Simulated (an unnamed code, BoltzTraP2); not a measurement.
# Carriers in Cu3SeI (invented, antiperovskite type)

Aim: where do the bands of Cu3SeI (invented, antiperovskite type) have their extrema, how heavy are electrons and holes, and what Seebeck coefficient follows?

Method: DFT PBEsol, scalar-relativistic, plane waves, PAW, in the unnamed code.

### Step 1. Set-up

Symmetry: Pm-3m, No. 221, cubic system. The conventional cell has a = 5.500 Å, b = 5.500 Å, c = 5.500 Å, α = 90.00°, β = 90.00°, γ = 90.00°. Nearest to I lie 12 Cu at 3.89 Å. Nearest to Se lie 6 Cu at 2.75 Å. Nearest to Cu lie 2 Se at 2.75 Å. Farther neighbours and most contacts between anions are not listed.

### Step 2. A first look on a coarse mesh

A coarse mesh with broad smearing shows cheaply whether there is a gap and how far the cell is from rest. The later settings follow from it.

input.yaml reads:

```yaml
crystal:
  lattice:
    - [5.5, 0.0, 0.0]
    - [0.0, 5.5, 0.0]
    - [0.0, 0.0, 5.5]
  atoms:
    - { symbol: I, position: [0.0, 0.0, 0.0] }
    - { symbol: Se, position: [0.5, 0.5, 0.5] }
    - { symbol: Cu, position: [0.5, 0.5, 0.0] }
    - { symbol: Cu, position: [0.5, 0.0, 0.5] }
    - { symbol: Cu, position: [0.0, 0.5, 0.5] }
kpoints:
  mp_grid: { grid: [4, 4, 4] }
hamiltonian:
  xc: pbesol
scf:
  occupations: { method: gaussian, width: 0.1 }
output:
  forces: true
  stress: true
  eigenvalues: true
```

Run with:

```bash
> dft run input.yaml --threads 4 --pin off --max-ram 9216MiB --backend cpu --events-out ev --progress --plain --runs-dir out
```

Numbers of over 12 decimals in the logs are rounded to 6 here.

The log of the run:

```text
Engine: dft, x86_64-unknown-linux-gnu
Pseudopotentials: kind: paw
Pseudopotential: I, paw, valence charge 17, recommended cutoff 420 eV (normal), I.paw
Pseudopotential: Se, paw, valence charge 16, recommended cutoff 420 eV (normal), Se.paw
Pseudopotential: Cu, paw, valence charge 19, recommended cutoff 420 eV (normal), Cu.paw
Functional definition: PBEsol
  exchange = pbesol_x
  correlation = pbesol_c
Crystal: 5 atoms, lattice volume = 166.375 Å³
Basis set: ecut = 420 eV, 3239 PW (Γ), exchange–correlation on 80×80×80 points (8 copies of the dense FFT grid, shifted against one another)
Bands: 54, of which v1, the nominal top of the filled ones, is band 45 counted from 1 (44 counted from 0)
Symmetry: 48 space group operations
Space group: Pm-3m (ITA 221), of the structure as read, at distance tolerance 5.5e-5 Å
k-points: 10 of 64
Non-local potential: I, projectors of the file, l = 0: 2, l = 1: 2, l = 2: 2, l = 3: 2
Non-local potential: Se, projectors of the file, l = 0: 2, l = 1: 2, l = 2: 3, l = 3: 1
Non-local potential: Cu, projectors of the file, l = 0: 3, l = 1: 2, l = 2: 3, l = 3: 1
PAW form: soft (Blöchl's): semilocal exchange-correlation on the pseudo side does not see the compensation charge
PAW frozen core: I, regenerated for the run's functional, and the local potential with it (the file was generated under x = pbe(κ = 0.804, μ = 0.219515), c = pbe(β = 0.066725))
PAW frozen core: Se, regenerated for the run's functional, and the local potential with it (the file was generated under x = pbe(κ = 0.804, μ = 0.219515), c = pbe(β = 0.066725))
PAW frozen core: Cu, regenerated for the run's functional, and the local potential with it (the file was generated under x = pbe(κ = 0.804, μ = 0.219515), c = pbe(β = 0.066725))
PAW one-centre angular grid: I, 590 points (default); XC on 64 Gauss nodes
PAW one-centre angular grid: Se, 590 points (default); XC on 64 Gauss nodes
PAW one-centre angular grid: Cu, 590 points (default); XC on 64 Gauss nodes
Initial density: superposition of atomic densities (neutral atoms: chi_scale 0, normalization atom), corrected by the library's trained network
Initial wavefunctions: pseudopotential atomic-orbital guess
Functional: x = pbesol(κ = 0.804, μ = 0.123457), c = pbesol(β = 0.046)
SCF iter   1: F=—  HF=-32618.273466 eV  |F-HF|=—  |Δ(HF+E_count)|=         —  Δρ=4.73e-3  dr2=3.56e-2  ethr=1.77e-3  ⟨swp⟩=7.6  Hψ=2114  notcnv=0  defer=4
preconditioner: auto → Resta (q_TF=auto, 2.463 Å⁻¹)  ε∞=10.2  [insulator: Δε(μ)=0.478 eV  Ē_g=6.437 eV  σ=0.100 eV  W_gap=0.85  n_scr=32 (ndim 8)  ℏωp=19.5 eV  f_vac=0.157  D(μ)=0.75/eV (n_scr^D=0)  ε∞_Penn≈10.2]
SCF iter   2: F=—  HF=-32618.266636 eV  |F-HF|=—  |Δ(HF+E_count)|=   6.83e-3  Δρ=3.08e-3  dr2=1.75e-2  ethr=3.96e-5  ⟨swp⟩=3.2  Hψ=1079  notcnv=0  defer=7
SCF iter   3: F=—  HF=-32618.263518 eV  |F-HF|=—  |Δ(HF+E_count)|=   3.12e-3  Δρ=1.70e-3  dr2=4.56e-3  ethr=1.94e-5  ⟨swp⟩=2.0  Hψ=680  notcnv=0  defer=3
automatic band count: iteration 3 solves 53 bands in place of 54: the levels show a gap, and the empty bands left out lie too high to hold charge; the band table lists the bands solved (type scf.n_extra_bands for more)
SCF iter   4: F=—  HF=-32618.262667 eV  |F-HF|=—  |Δ(HF+E_count)|=   8.52e-4  Δρ=6.69e-4  dr2=1.04e-3  ethr=5.06e-6  ⟨swp⟩=2.4  Hψ=840  notcnv=0  defer=3
SCF iter   5: F=—  HF=-32618.262533 eV  |F-HF|=—  |Δ(HF+E_count)|=   1.33e-4  Δρ=2.29e-4  dr2=1.07e-4  ethr=1.16e-6  ⟨swp⟩=2.0  Hψ=708  notcnv=0  defer=3
SCF iter   6: F=—  HF=-32618.262590 eV  |F-HF|=—  |Δ(HF+E_count)|=   5.67e-5  Δρ=5.22e-5  dr2=9.19e-6  ethr=1.18e-7  ⟨swp⟩=2.0  Hψ=743  notcnv=0  defer=3
SCF iter   7: F=—  HF=-32618.262619 eV  |F-HF|=—  |Δ(HF+E_count)|=   2.87e-5  Δρ=2.74e-5  dr2=1.12e-6  ethr=1.02e-8  ⟨swp⟩=2.0  Hψ=842  notcnv=0  defer=3
SCF iter   8: F=-32618.262620 eV  HF=-32618.262620 eV  |F-HF|=2.89e-8  |Δ(HF+E_count)|=   8.66e-7  Δρ=4.58e-6  dr2=7.09e-8  ethr=1.11e-10  ⟨swp⟩=8.0  Hψ=2519  notcnv=0
SCF 1 converged in 8 iterations: F = -32618.262620 eV  dr2 = 7.09e-8
  greatest PAW one-centre occupation: 1.000 electrons in one spin orbital (limit 2), on the Cu atom at site 4 (counted from 0), in its partial waves of l = 0
SCF converged after 8 iterations
Free energy (F): -32618.262620 eV
Harris-Foulkes:  -32618.262620 eV  (|F-HF|=2.89e-8)
Internal energy: -32618.258845 eV  (E = F + TS)
E sigma→0 (E₀):  -32618.260732 eV
Entropy (-TS):   -0.003775 eV (-0.755 meV/atom)
Fermi energy:    3.929727 eV
--- Per-component energies (eV) ---
  E_band       = -2544.298168
  E_kinetic    = 1196.682362
  E_local      = -22663.333794  (includes V_loc(G=0)·N_el)
  E_nonlocal   = 560.082079
  E_hartree    = 10283.252281
  E_xc         = -477.324193
  E_vxc        = -545.677308  (∫ρ·V_xc dr)
  E_paw        = -11543.291557  (= ΣΔE_a)
  E_vpaw       = -1658.569421  (= ΣTr[D̂ρ^β])
  E_aug_tail   = 0.000239  (compensation charges beyond the density's cutoff)
  E_ewald      = -9976.365462
  E_core_change = 2.039199  (= ΣΔE_core)
  E_smearing   = -0.003775  (= −TS)
  E_closure    = 0.000000  (closes the sum)
  Σ components = -32618.262620   (vs F -32618.262620, Δ=0.00e0)
--- Forces (eV/Å), atoms counted from 1 ---
  atom   1  I     -0.00000000     0.00000000    -0.00000000
  atom   2  Se     0.00000000    -0.00000000     0.00000000
  atom   3  Cu     0.00000000    -0.00000000    -0.00000000
  atom   4  Cu     0.00000000    -0.00000000    -0.00000000
  atom   5  Cu     0.00000000     0.00000000     0.00000000
  max |Σ_I F_I| component: 3.54e-28 eV/Å
--- Stress (GPa, compression-positive) ---
       -9.566495      -0.000000       0.000000
       -0.000000      -9.566495       0.000000
        0.000000       0.000000      -9.566495
  P = ⅓ Tr σ = -9.5665 GPa (-95.665 kbar)
--- Band table (eV; the first three rows and the last of 10) ---
  k-point 0: bands = [... 41 lower, 3.1756, 3.1756, 3.1756, 3.2152, 3.7514, 4.9882, 4.9882, 10.3960, ... 4 higher]
  k-point 1: bands = [... 41 lower, 3.2054, 3.2313, 3.2908, 3.2908, 4.7475, 5.0836, 5.9048, 9.0133, ... 4 higher]
  k-point 2: bands = [... 41 lower, 3.2580, 3.2580, 3.3979, 3.3979, 5.2024, 5.4498, 7.2211, 8.2932, ... 4 higher]
  k-point 9: bands = [... 41 lower, 3.1870, 3.5222, 3.5222, 3.5222, 7.6805, 7.6805, 7.6805, 8.0613, ... 4 higher]
```

The job ended after 1.1 s (4 threads of Intel Xeon Platinum 8488C (Sapphire Rapids), shared host; peak memory 0.59 GiB).

The column dr2 measures how far the density is from self-consistency, as an energy; F and HF (Harris–Foulkes) agree once it is small.

Numbers from this step:

```yaml
free_energy: -32618.2626 eV
energy_at_zero_smearing: -32618.2607 eV
smearing_term_ts: 0.003775 eV
pressure: -9.566 GPa
energy_per_atom: -6523.6521 eV
volume_per_atom: 33.28 Å³
gap_on_the_ground_state_mesh: 0 eV
```

The cell starts stretched (-9.6 GPa), and the mesh shows no gap.

### Step 3. Rough relaxation

The start is far from rest, so a rough relaxation on the coarse mesh comes first.

input.yaml: that of step 2 with these lines changed.

```diff
@@ -21 +21,6 @@
   eigenvalues: true
+relax:
+  adjacent_minimum: "off"
+  f_tol: 0.05
+  max_steps: 80
+  cell: { stress_tol: 0.5 }
```

The log of the run:

```text
[...]
Crystal: 5 atoms, lattice volume = 166.375 Å³
Basis set: ecut = 420 eV, 3239 PW (Γ), exchange–correlation on 80×80×80 points (8 copies of the dense FFT grid, shifted against one another)
Bands: 54, of which v1, the nominal top of the filled ones, is band 45 counted from 1 (44 counted from 0)
Symmetry: 48 space group operations
[...]
k-points: 10 of 64
[...]
SCF iter   1: F=—  HF=-32618.273466 eV  |F-HF|=—  |Δ(HF+E_count)|=         —  Δρ=4.73e-3  dr2=3.56e-2  ethr=1.77e-3  ⟨swp⟩=7.6  Hψ=2114  notcnv=0  defer=4
[...]
SCF iter   8: F=-32618.262620 eV  HF=-32618.262620 eV  |F-HF|=2.86e-8  |Δ(HF+E_count)|=   8.63e-7  Δρ=4.54e-6  dr2=7.03e-8  ethr=1.11e-10  ⟨swp⟩=9.1  Hψ=2612  notcnv=0
SCF 1 converged in 8 iterations: F = -32618.262620 eV  dr2 = 7.03e-8
[...]
relax step   1: F+E_penalty+E_count = -32618.26261965 eV  Δ(F+E_penalty+E_count) = +0.000e0 eV  max|allowed force component| = 9.043e-29 eV/Å  Δτ_max = 0.0000 Å  P = -9.566 GPa  Ω = 166.375 Å³  (8 SCF iters, dr2 threshold 1.00e-7 eV, accepted)
Crystal: 5 atoms, lattice volume = 143.210 Å³
Basis set: ecut = 420 eV, 2801 PW (Γ), exchange–correlation on 80×80×80 points (8 copies of the dense FFT grid, shifted against one another)
[...]
iter 1 solved again at ethr=1.02e-4 eV; its pass at ethr=3.10e-3 eV (dr2=9.22e-2 eV) is discarded
[...]
SCF iter   8: F=-32619.685203 eV  HF=-32619.685203 eV  |F-HF|=1.83e-7  |Δ(HF+E_count)|=   7.19e-7  Δρ=1.59e-5  dr2=2.84e-7  ethr=5.56e-10  ⟨swp⟩=8.8  Hψ=2474  notcnv=0
SCF 2 converged in 8 iterations: F = -32619.685203 eV  dr2 = 2.84e-7
relax step   2: F+E_penalty+E_count = -32619.68520287 eV  Δ(F+E_penalty+E_count) = -1.423e0 eV  max|allowed force component| = 2.873e-28 eV/Å  Δτ_max = 0.0000 Å  P = -9.837 GPa  Ω = 143.210 Å³  energy of the carried Pulay correction = +5.843e-3 eV  (8 SCF iters, dr2 threshold 5.00e-7 eV, accepted)
Crystal: 5 atoms, lattice volume = 122.301 Å³
Basis set: ecut = 420 eV, 2373 PW (Γ), exchange–correlation on 80×80×80 points (8 copies of the dense FFT grid, shifted against one another)
[...]
SCF iter   8: F=-32620.900117 eV  HF=-32620.900117 eV  |F-HF|=1.23e-7  |Δ(HF+E_count)|=   9.90e-7  Δρ=2.16e-5  dr2=4.02e-7  ethr=5.56e-10  ⟨swp⟩=8.7  Hψ=2322  notcnv=0
SCF 3 converged in 8 iterations: F = -32620.900117 eV  dr2 = 4.02e-7
relax step   3: F+E_penalty+E_count = -32620.90011733 eV  Δ(F+E_penalty+E_count) = -1.215e0 eV  max|allowed force component| = 1.565e-29 eV/Å  Δτ_max = 0.0000 Å  P = -8.180 GPa  Ω = 122.301 Å³  energy of the carried Pulay correction = +1.193e-2 eV  (8 SCF iters, dr2 threshold 5.00e-7 eV, accepted)
[...]
relax step   4: F+E_penalty+E_count = -32621.57508546 eV  Δ(F+E_penalty+E_count) = -6.750e-1 eV  max|allowed force component| = 1.545e-29 eV/Å  Δτ_max = 0.0000 Å  P = -2.070 GPa  Ω = 103.533 Å³  energy of the carried Pulay correction = +1.819e-2 eV  (8 SCF iters, dr2 threshold 5.00e-7 eV, accepted)
[...]
relax step   5: F+E_penalty+E_count = -32621.59340496 eV  Δ(F+E_penalty+E_count) = -1.832e-2 eV  max|allowed force component| = 3.116e-29 eV/Å  Δτ_max = 0.0000 Å  P = +1.202 GPa  Ω = 98.427 Å³  energy of the carried Pulay correction = +2.004e-2 eV  (8 SCF iters, dr2 threshold 5.00e-7 eV, accepted)
[...]
relax step   6: F+E_penalty+E_count = -32621.59904213 eV  Δ(F+E_penalty+E_count) = -5.637e-3 eV  max|allowed force component| = 7.928e-29 eV/Å  Δτ_max = 0.0000 Å  P = -0.018 GPa  Ω = 100.156 Å³  energy of the carried Pulay correction = +1.941e-2 eV  (6 SCF iters, dr2 threshold 5.00e-7 eV, accepted)
Basis set: ecut = 420 eV, 1935 PW (Γ), exchange–correlation on 64×64×64 points (8 copies of the dense FFT grid, shifted against one another)
[...]
SCF iter   7: F=-32621.587693 eV  HF=-32621.587693 eV  |F-HF|=7.28e-12  |Δ(HF+E_count)|=   1.69e-8  Δρ=9.11e-7  dr2=8.35e-10  ethr=5.56e-12  ⟨swp⟩=6.3  Hψ=2203  notcnv=0
SCF 7 converged in 7 iterations: F = -32621.587693 eV  dr2 = 8.35e-10
[...]
relax step   7: F+E_penalty+E_count = -32621.58769349 eV  Δ(F+E_penalty+E_count) = +1.135e-2 eV  max|allowed force component| = 5.505e-29 eV/Å  Δτ_max = 0.0000 Å  P = -0.072 GPa  Ω = 100.156 Å³  stress off target by 7.20e-2 GPa  SCF on the basis re-selected at this cell (its energy is not comparable with the rows above)  (7 SCF iters)
basis re-selected at this cell: Δ(F+E_penalty+E_count) = +1.135e-2 eV, ΔP = -0.053 GPa vs the last step (what re-selecting the basis moved, of the pressure what is left beyond the Pulay correction that the steps carried, after the strain that the cell walked since its last selection, with what the two solves' SCF thresholds leave and, on support functions, any second-order correction that the steps lacked; it is no measure of the basis error at this ecutwfc). The dense FFT grid was sized anew with the basis: this SCF ran on 32×32×32 points, the steps before it on 40×40×40, so part of this shift can come from that change (see relax.cell in the input reference). [rest of the remark cut]
SCF converged after 7 iterations
Free energy (F): -32621.587693 eV
[...]
Internal energy: -32621.587592 eV  (E = F + TS)
E sigma→0 (E₀):  -32621.587643 eV
Entropy (-TS):   -0.000102 eV (-0.020 meV/atom)
Fermi energy:    10.832410 eV
[...]
--- Stress (GPa, compression-positive) ---
       -0.071959      -0.000000       0.000000
       -0.000000      -0.071959      -0.000000
        0.000000      -0.000000      -0.071959
  P = ⅓ Tr σ = -0.0720 GPa (-0.720 kbar)
--- Band table (eV; the first three rows and the last of 10) ---
  k-point 0: bands = [... 41 lower, 8.9296, 8.9296, 8.9296, 9.0621, 11.5947, 11.5947, 11.6066, 17.4814, ... 5 higher]
  k-point 1: bands = [... 41 lower, 9.0103, 9.3464, 9.3464, 9.3806, 11.7960, 12.7553, 13.2691, 15.3858, ... 5 higher]
  k-point 2: bands = [... 41 lower, 9.1664, 9.4707, 9.5572, 9.5572, 12.1479, 14.0738, 14.1145, 15.5959, ... 5 higher]
  k-point 9: bands = [... 41 lower, 8.9760, 9.6542, 9.6542, 9.6542, 15.5785, 15.5785, 15.5785, 16.4247, ... 5 higher]
--- Relaxed structure (6 steps of the walk, 6 accepted, 1 SCFs on fresh bases) ---
  F+E_penalty+E_count = -32621.58769349 eV   max|allowed force component| = 5.505e-29 eV/Å   (the final SCF, on the basis selected at the relaxed cell)
  cell:  # Å, volume = 100.1561 Å³
    - [4.644003, 0, 0]
    - [0, 4.644003, 0.0]
    - [0, 0.0, 4.644003]
  atoms:
    - { symbol: I, position: [0, 0, 0] }
    - { symbol: Se, position: [0.5, 0.5, 0.500000] }
    - { symbol: Cu, position: [0.5, 0.5, 0] }
    - { symbol: Cu, position: [0.5, 0, 0.500000] }
    - { symbol: Cu, position: [0, 0.5, 0.500000] }
```

The job ended after 9.1 s (4 threads; peak memory 0.62 GiB).

The steps of the relaxation:

```
step  energy less that of the first step (eV)  largest force component (eV/Å)  pressure (GPa)  volume (Å³)
   1                                   0.0000                          0.0000           -9.57       166.38
   2                                  -1.4226                          0.0000           -9.84       143.21
   3                                  -2.6375                          0.0000           -8.18       122.30
   4                                  -3.3125                          0.0000           -2.07       103.53
   5                                  -3.3308                          0.0000            1.20        98.43
   6                                  -3.3364                          0.0000           -0.02       100.16
  7*                                  -3.3251                          0.0000           -0.07       100.16
```

Relaxation steps marked * repeat the geometry before them on a plane-wave basis chosen anew for their cell, so energy and pressure can jump there.

Forces are held to the 48 operations that the run works with; a distortion that breaks them can't arise in this run.

```
     cell as run  before  after   change
           a (Å)   5.500  4.644  -15.6 %
           b (Å)   5.500  4.644  -15.6 %
           c (Å)   5.500  4.644  -15.6 %
volume (Å³/atom)   33.28  20.03  -39.8 %
```

The relaxed structure:

```xyz
5
Lattice="4.6440 0.0000 0.0000 0.0000 4.6440 0.0000 0.0000 0.0000 4.6440" Properties=species:S:1:pos:R:3 pbc="T T T"
I     0.0000    0.0000    0.0000
Se    2.3220    2.3220    2.3220
Cu    2.3220    2.3220    0.0000
Cu    2.3220    0.0000    2.3220
Cu    0.0000    2.3220    2.3220
```

Numbers from this step:

```
free energy                         : -32621.5877 eV
energy at zero smearing             : -32621.5876 eV
pressure                            : -0.07196 GPa
energy per atom                     : -6524.3175 eV
volume per atom                     : 20.03 Å³
VBM k                               : 0, -0.5, -0.5
CBM k                               : 0, -0.5, -0.5
gap on the ground-state mesh        : 0.4145 eV
direct gap on the ground-state mesh : 0.4145 eV
```

The relaxation ends with a pressure of -0.07 GPa.

(Continued in part 2 of 4.)

[Launcher and loader lines and one remark on files are left out of these logs.]

[Logs are printed without paths, hosts, clocks, repeated set-up lines and the standing remarks that a program may print on its own settings, such as how far it seeks lower states.]

[Hosts, paths, dates, database ids (printed as entryN), source tags and the programs' standing remarks are cut or masked in the printed files.]
